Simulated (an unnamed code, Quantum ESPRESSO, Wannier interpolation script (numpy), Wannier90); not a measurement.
# 2H CrTe2 monolayer: anomalous Hall and Nernst conductivities from Wannier functions, part 3 of 3

Wanted: a Wannier model of 2H CrTe2 monolayer with spin–orbit coupling, checked against the run, and its Hall response.

Quantum ESPRESSO and Wannier90; PBE, plane waves, spinors with spin–orbit coupling; Wannier interpolation.

So far. Step 4 (SCF on spinors): The run ends ferromagnetic, in the typed pattern.

## (11) Interpolation on dense meshes

Level of this step: Wannier interpolation of PBE plane-wave DFT on spinors with spin-orbit coupling, PseudoDojo norm-conserving fully relativistic potentials; rigid bands, intrinsic parts; majority spin along the axis (Wannier interpolation script (numpy)).

The Berry curvature peaks sharply where spin–orbit coupling splits states near the Fermi energy, so the sum is repeated on finer meshes, and a temperature smooths the occupation step.

A script takes Wannier90's subspace and gauge as they are, with no iterations of its own, and reads the exact spin matrices. Pairs of states closer than 0.02 eV are damped in the spin and orbital sums (the key broadening serves the optics alone). Meshes are rounded to multiples of the Wannier mesh, and the results are averaged over the point group, which imposes its zeros and equalities. The cell holds 16.6 Å along the normal, vacuum included. Logs give S/cm of that cell; tables and results give the sheet's conductance, and components with a current or field along the normal have no meaning. The axis is that of the majority spin, which the programs print as a positive magnetization.

The input, berry.in:

```
seed = w
model = wannier90
reduce_mesh = true
fermi_energy = 1.35360
temperature = 100
threads = 4
electrons = 18
moments = -0.000 0.000 2.474  0.000 -0.000 -0.186  -0.000 0.000 -0.186
meshes = 52 52 1  112 112 1  164 164 1
outer_window = -11.33 19.76
frozen_window = -11.33 4.35
broadening = 0.2
plane = -0.5 -0.5 -0.0  1 0 0  0 1 0
plane_points = 61
node_window = 0.2
node_mesh = 14
```

Run with:

```bash
> python berry.py berry.in
```

Log:

```text
Wannier interpolation of Berry-phase quantities

 bands 94, functions 28, k-points 16 (4 4 1), neighbours 8
 states in the outer window: 84 to 93; frozen: 25 to 25
 subspace: Omega_I = 35.1474 A^2 [...]; least singular value of the projections 3.59e-01; [...]; share on the trial orbitals 0.9436
 total spread 48.9588 A^2
   n      centre (A)                     spread (A^2)
   1   -0.0307    0.0181    8.2949     2.1887
   2   -0.3030    0.1759    8.2954     2.4949
   3    0.0003   -0.0002    8.2950     0.8245
   4    0.0075   -0.0043    8.2950     1.3616
   5    0.0000   -0.0043    8.2950     0.7870
   6   -0.0033    0.0002    8.2950     0.9969
[...]
sums are averaged over 12 operations of the point group (6 with time reversal)
 Fermi level of the model for 18 electrons at 100 K: 1.3421 eV (-12 meV from the typed one)
 model ready after 1 s

 anomalous Hall conductivity at the Fermi level (S/cm)
   mesh            T = 0: yz          zx          xy    |  T: yz          zx          xy       seconds   points summed
   52   52    1          0.0         0.0       -38.8  |         0.0         0.0       -37.7       0.9      2704
  112  112    1          0.0         0.0       -33.6  |         0.0         0.0       -34.0       0.8      2320
  164  164    1          0.0         0.0       -34.9  |         0.0         0.0       -34.7       1.7      4816
 mesh 52 52 1: spin Hall z:xy x:yz y:zx      13.7      -4.6      -4.1; orbital      91.5     -13.5      41.8; Nernst   0.000   0.000  -0.041
 mesh 112 112 1: spin Hall z:xy x:yz y:zx      13.0      -4.7      -4.2; orbital      92.7     -13.4      41.6; Nernst   0.000   0.000  -0.025
 mesh 164 164 1: spin Hall z:xy x:yz y:zx      13.2      -4.6      -4.2; orbital      92.6     -13.4      41.4; Nernst   0.000   0.000  -0.032
 largest part removed by the averaging on the shifted mesh 52 52 1 (noise of model and mesh): ahc 0, shc 0, ohc 4

 at the Fermi level, T = 100 K: states below 18.000, density of states 3.154 /eV a cell
 anomalous Nernst conductivity yz zx xy (A/(m K)):     0.000     0.000    -0.032
 plasma energies xx yy zz (eV):    1.644    1.644    0.000
 spin moment of the model (muB):    0.000    0.000    2.063
 orbital moment about the atoms (muB):   0.0000   0.0000   0.0267
 spin Hall conductivity ((hbar/e) S/cm); rows current, columns field
   x         0.0        0.0        0.0
             0.0        0.0       -4.6
             0.0        4.2        0.0
   y         0.0        0.0        4.6
             0.0        0.0        0.0
            -4.2        0.0        0.0
   z         0.0       13.2        0.0
           -13.2        0.0        0.0
             0.0        0.0        0.0
 orbital (atom-centred) Hall conductivity ((hbar/e) S/cm); rows current, columns field
   x         0.0        0.0        0.0
             0.0        0.0      -13.4
             0.0      -41.4        0.0
   y         0.0        0.0       13.4
             0.0        0.0        0.0
            41.4        0.0        0.0
   z         0.0       92.6        0.0
           -92.6        0.0        0.0
             0.0        0.0        0.0
[...]
curvature map on 61 x 61 points: largest |Omega| x y z (A^2)        0.0        0.0      108.3

 touching points of neighbouring bands within 0.2 eV: 0 found (0 s; the search isn't exhaustive)
    k (fractional)              lower band  E-EF (eV)  Chern number

 done after 6 s
```

Elapsed: 6.2 s, on 4 threads of Intel Xeon Platinum 8375C at 2.90GHz (Ice Lake), shared host; peak memory 0.14 GiB; 17 s of CPU time.

The model follows the run's bands within 1.5 eV of the Fermi energy to 29 meV r.m.s. and 175 meV at worst, inside the 50 and 400 meV that were set as limits.

On the meshes from coarse to fine the Hall conductance at 100 K reads -0.162, -0.146 and -0.148 e²/h. The last step changes it by about 2 %.

On the meshes from coarse to fine the spin Hall component z:xy at 100 K reads 0.059, 0.056 and 0.057 (hbar/e) e²/h. The value is small, and the last step changes it by about 8.6e-4.

T = 100 K, mesh [164, 164, 1]. Anomalous Hall conductivity, xy against shift of the Fermi energy, zero at the neutral filling:

| shift of the Fermi energy (eV) | anomalous Hall conductivity, xy (e²/h) |
| --- | --- |
| -1.50 | 1.92 |
| -1.40 | 1.07 |
| -1.30 | -0.035 |
| -1.20 | 0.489 |
| -1.10 | 0.891 |
| -1.00 | 0.084 |
| -0.90 | -1.05 |
| -0.80 | 0.65 |
| -0.65 | 1.51 |
| -0.55 | 1.47 |
| -0.45 | 0.149 |
| -0.35 | 0.122 |
| -0.25 | 0.079 |
| -0.15 | 0.033 |
| -0.05 | -0.127 |
| 0.00 | -0.149 |
| 0.05 | -0.087 |
| 0.15 | -0.007 |
| 0.25 | 0.003 |
| 0.35 | -0.02 |
| 0.45 | -0.049 |
| 0.55 | -0.079 |
| 0.65 | -0.128 |
| 0.80 | -0.188 |
| 0.90 | -0.221 |
| 1.00 | 2.16 |
| 1.10 | -1.16 |
| 1.20 | -0.702 |
| 1.30 | -0.878 |
| 1.40 | -0.717 |
| 1.50 | -0.701 |

T = 100 K, mesh [164, 164, 1]. Spin Hall conductivity, z:xy against shift of the Fermi energy, zero at the neutral filling:

shift of the Fermi energy (eV), spin Hall conductivity, z:xy ((hbar/e) e²/h) and a bar from the least value:
```
    -1.50     -0.210 #####
    -1.40      0.892 ##############################
    -1.30      0.448 ####################
    -1.20      0.665 #########################
    -1.10      0.373 ##################
    -1.00      0.225 ###############
    -0.90     -0.433 
    -0.80      0.396 ###################
    -0.65      0.879 ##############################
    -0.55      0.756 ###########################
    -0.45      0.199 ##############
    -0.35      0.063 ###########
    -0.25     -0.027 #########
    -0.15     -0.049 #########
    -0.05      0.030 ##########
     0.00      0.057 ###########
     0.05      0.052 ###########
     0.15      0.024 ##########
     0.25      0.026 ##########
     0.35      0.038 ###########
     0.45      0.053 ###########
     0.55      0.069 ###########
     0.65      0.074 ###########
     0.80      0.088 ############
     0.90      0.098 ############
     1.00      0.104 ############
     1.10      0.191 ##############
     1.20      0.329 #################
     1.30      0.509 #####################
     1.40      0.376 ##################
     1.50      0.393 ###################
```

The orbital current is built from atom-centred L of all projected shells; its size, and at times its sign, hang on that choice and on the model.

T = 100 K, mesh [164, 164, 1]. Table of orbital Hall conductivity, z:xy by shift of the Fermi energy, zero at the neutral filling:

| shift of the Fermi energy (eV) | orbital Hall conductivity, z:xy ((hbar/e) e²/h) |
| --- | --- |
| -1.50 | 2.23 |
| -1.40 | 0.966 |
| -1.30 | 0.782 |
| -1.20 | 1.43 |
| -1.10 | 1.59 |
| -1.00 | 1.85 |
| -0.90 | 2.5 |
| -0.80 | 2.94 |
| -0.65 | 3.03 |
| -0.55 | 2.74 |
| -0.45 | 1.80 |
| -0.35 | 1.72 |
| -0.25 | 1.53 |
| -0.15 | 1.18 |
| -0.05 | 0.481 |
| 0.00 | 0.397 |
| 0.05 | 0.439 |
| 0.15 | 0.561 |
| 0.25 | 0.648 |
| 0.35 | 0.707 |
| 0.45 | 0.75 |
| 0.55 | 0.782 |
| 0.65 | 0.903 |
| 0.80 | 1.01 |
| 0.90 | 1.07 |
| 1.00 | 1.43 |
| 1.10 | 1.64 |
| 1.20 | 1.86 |
| 1.30 | 2.06 |
| 1.40 | 2.33 |
| 1.50 | 2.52 |

Sign(Ω) log10(1 + |Ω|/Å²), Ω along z of the filled states over k along [1.0, 0.0, 0.0] and k along [0.0, 1.0, 0.0].

Values, 12 rows by 16 columns, each cell a mean:
```
-0.07  0.23  0.33  0.45  0.51  0.39  0.32  0.21 -0.26 -0.32 -0.28 -0.49 -0.52 -0.37 -0.26 -0.26
-0.29 -0.42  0.22  0.72  1.27  1.17  0.79  0.24 -0.41 -0.36 -0.27 -0.57 -0.49 -0.51 -0.47 -0.27
-0.36 -0.87 -0.51  0.11 -0.20 -0.69 -0.36  0.01 -0.28 -0.79 -0.56 -0.47 -0.53 -0.47 -0.53 -0.48
-0.39 -1.16 -0.88  0.34  0.12 -0.49 -0.64 -0.33  0.26 -0.01 -1.00 -0.86 -0.45 -0.46 -0.50 -0.42
-0.31 -0.97 -0.74  0.58  0.65  0.22 -0.20 -0.19  0.23  0.63  0.52 -0.75 -0.83 -0.36 -0.27 -0.28
-0.26 -0.53 -0.42  0.16  0.43  0.25 -0.03  0.43  0.29  0.15  0.42  0.19 -0.35 -0.49 -0.34 -0.27
 0.24  0.22  0.30  0.36 -0.20 -0.40 -0.27  0.08  0.53 -0.22 -0.24 -0.43 -0.14  0.33  0.27  0.22
 0.29  0.28  0.34  0.67  0.77 -0.67 -0.68 -0.25  0.04  0.06 -0.19 -0.70 -0.74  0.70  0.75  0.34
 0.55  0.59  0.53  0.53  0.76  1.09 -0.10 -0.24  0.36  0.61  0.49 -0.12 -0.41  0.86  0.96  0.50
 0.59  0.53  0.46  0.53  0.58  0.45  0.68  0.28  0.03  0.22  0.52  0.10 -0.07  0.45  0.62  0.44
 0.31  0.54  0.50  0.48  0.59  0.35  0.31  0.19 -0.43 -0.86 -1.25 -1.24 -0.84 -0.42  0.12  0.29
 0.24  0.29  0.45  0.59  0.62  0.33  0.31  0.21 -0.31 -0.41 -0.46 -0.51 -0.47 -0.39 -0.29  0.04
```
Columns: k along [1.0, 0.0, 0.0] from -0.5 to 0.5; rows upwards: k along [0.0, 1.0, 0.0] from -0.5 to 0.5.

## (12) Spin Hall conductivity by postw90

postw90 gives one component by its own formula, as a check of size and sign.

The input, w.win:

```
(the same file with)
berry = true
berry_task = shc
shc_method = qiao
berry_kmesh = 48 48 1
shc_alpha = 1
shc_beta = 2
shc_gamma = 3
kubo_adpt_smr = false
kubo_smr_fixed_en_width = 0.02
fermi_energy_min = 0.3536
fermi_energy_max = 2.3536
fermi_energy_step = 0.1
```

Run with:

```bash
> OMP_NUM_THREADS=1 mpirun -n 4 postw90.x w > shc.out
```

Log:

```text
[excerpt: banners, tables of k-points and intermediate centres left out]
                                    SYSTEM
                                    ------
                              Lattice Vectors (Ang)
                    a_1     3.658911  -0.000000   0.000000
                    a_2    -1.829456   3.168710   0.000000
                    a_3     0.000000   0.000000  16.590000
                   Unit Cell Volume:     192.34495  (Ang^3)
                        Reciprocal-Space Vectors (Ang^-1)
                    b_1     1.717228   0.991442  -0.000000
                    b_2     0.000000   1.982884  -0.000000
                    b_3    -0.000000  -0.000000   0.378733
 *----------------------------------------------------------------------------*
 |   Site       Fractional Coordinate          Cartesian Coordinate (Ang)     |
 +----------------------------------------------------------------------------+
 | cr   1   0.00000   0.00000   0.50000   |    0.00000   0.00000   8.29500    |
 | te   1   0.33333   0.66667   0.60199   |   -0.00000   2.11247   9.98699    |
 | te   2   0.33333   0.66667   0.39801   |   -0.00000   2.11247   6.60301    |
 *----------------------------------------------------------------------------*
 *-------------------------------- POSTW90 -----------------------------------*
 |  Number of Wannier Functions               :                28             |
 |  Number of electrons per state             :                 1             |
 |  Scissor shift applied to conduction bands :             0.000             |
 |  Number of valence bands                   :       not defined             |
 |  Fermi energy     :      21 steps from    0.354 to    2.354 eV             |
 |  Output verbosity (1=low, 5=high)          :                 1             |
[... cut ...]
 | Completeness relation is fully satisfied [Eq. (B1), PRB 56, 12847 (1997)]  |
 +----------------------------------------------------------------------------+
 |                  b_k Vectors (Ang^-1) and Weights (Ang^2)                  |
 |                  ----------------------------------------                  |
 |            No.         b_k(x)      b_k(y)      b_k(z)        w_b           |
 |            ---        --------------------------------     --------        |
 +----------------------------------------------------------------------------+
 |                           b_k Directions (Ang^-1)                          |
 |                           -----------------------                          |
 |            No.           x           y           z                         |
 |            ---        --------------------------------                     |
 +----------------------------------------------------------------------------+
 Reading restart information from file w.chk :
 written on   at 23:20:23 ... done
 Reading overlaps from w.mmn in get_AA_R
 Computed and read Wannier centres different. This can happen for guiding_centres=T
 Reading spin matrices from w.spn in get_SS_R : Created
 Reading spin matrices from w.spn in get_SHC_R : Created
 Reading overlaps from w.mmn in get_SHC_R
 Properties calculated in module  b e r r y
   * Spin Hall Conductivity
     Qiao's SHC (Phys.Rev.B 98.214402)
     Fermi energy scan
 Calculation started
 Interpolation grid: 48 48 1
 Using fixed smearing
       fixed smearing width    0.020 eV
 Output data files related to Spin Hall conductivity:
   * w-shc-fermiscan.dat
 All done: postw90 exiting
```

Hardware: 4 MPI ranks.

T = 0 K, mesh [48, 48, 1]. Table of spin Hall conductivity, z:xy by shift of the Fermi energy, zero at the Fermi energy typed for the model:

| shift of the Fermi energy (eV) | spin Hall conductivity, z:xy ((hbar/e) e²/h) |
| --- | --- |
| -1.000 | 0.215 |
| -0.900 | -0.328 |
| -0.800 | 0.436 |
| -0.700 | 0.755 |
| -0.600 | 0.78 |
| -0.500 | 0.313 |
| -0.400 | 0.083 |
| -0.300 | -0.015 |
| -0.200 | -0.051 |
| -0.100 | -0.006 |
| 0.000 | 0.042 |
| 0.100 | 0.019 |
| 0.200 | 0.029 |
| 0.300 | 0.027 |
| 0.400 | 0.039 |
| 0.500 | 0.057 |
| 0.600 | 0.063 |
| 0.700 | 0.073 |
| 0.800 | 0.075 |
| 0.900 | 0.071 |
| 1.000 | 0.185 |

The scan is centred on the Fermi energy typed for the model. At zero temperature and on this coarse mesh it is a rough check: at zero shift it gives 0.042 against 0.057 from the script's dense sum.

## (13) Size in conductance quanta

The log gives -34.7 S/cm for a cell 16.59 Å high. A sheet's conductance is that value times the height: -34.7 S/cm × 16.59×10⁻⁸ cm = -0.575×10⁻⁵ S. One quantum is e²/h = 3.874×10⁻⁵ S, so the sheet carries -0.148 e²/h, whatever the vacuum.

## (14) What came out

| Item | Value |
| --- | --- |
| state | ferromagnetic |
| anomalous Hall conductivity at 100 K, σ_xy | -0.148 e²/h |
| anomalous Nernst conductivity at 100 K | -0.053 nA/K, in doubt |
| spin Hall conductivity z:xy (spin:current,field) at 100 K | 0.057 (hbar/e) e²/h |
| Wannier functions | 28, miss along the path 29 meV r.m.s. near the Fermi energy |

What this shows: At 100 K the intrinsic Hall conductivity of the sheet is -0.148 e²/h. The spin Hall conductivity z:xy is 0.057 (hbar/e) e²/h. In doubt: the Nernst value (on a common mesh the model from a second program gives 0.0571 against -0.0528 for one component) and the spin Hall value (on a common mesh the model from a second program gives -0.0244 against 0.0565 for one component). A shift of the Fermi energy by ±0.1 eV moves the largest component between -0.149 and -0.031 e²/h, so doping, disorder or another functional can change it much. The curvature on the map reaches about 108 Å². In the results only the spin Hall component with the spin along the moments is given; where spin–orbit splittings are small, it also hangs on the damping of close pairs (0.02 eV here). Only the intrinsic part is computed; wherever there are carriers, scattering adds side-jump and skew parts of either sign. The typed magnetic state was kept; it was not shown to be the lowest, and a real sample may order otherwise.

[Logs and program files are shortened in this print: banners, set-up blocks, solver, clock and traceback lines can be left out without a mark of their own.]

[Logs are printed without paths, hosts, clocks, repeated set-up lines and the standing remarks that a program may print on its own settings, such as how far it seeks lower states.]

[Hosts, paths, dates, database ids (printed as entryN), source tags and the programs' standing remarks are cut or masked in the printed files.]

[Where a cell is said to come from a database of computed structures, the database is the Materials Project.]

[Lattice constants of own cells that a recipe calls measured were typed without a cited source.]

[This study's Quantum ESPRESSO runs used version 7.5.]
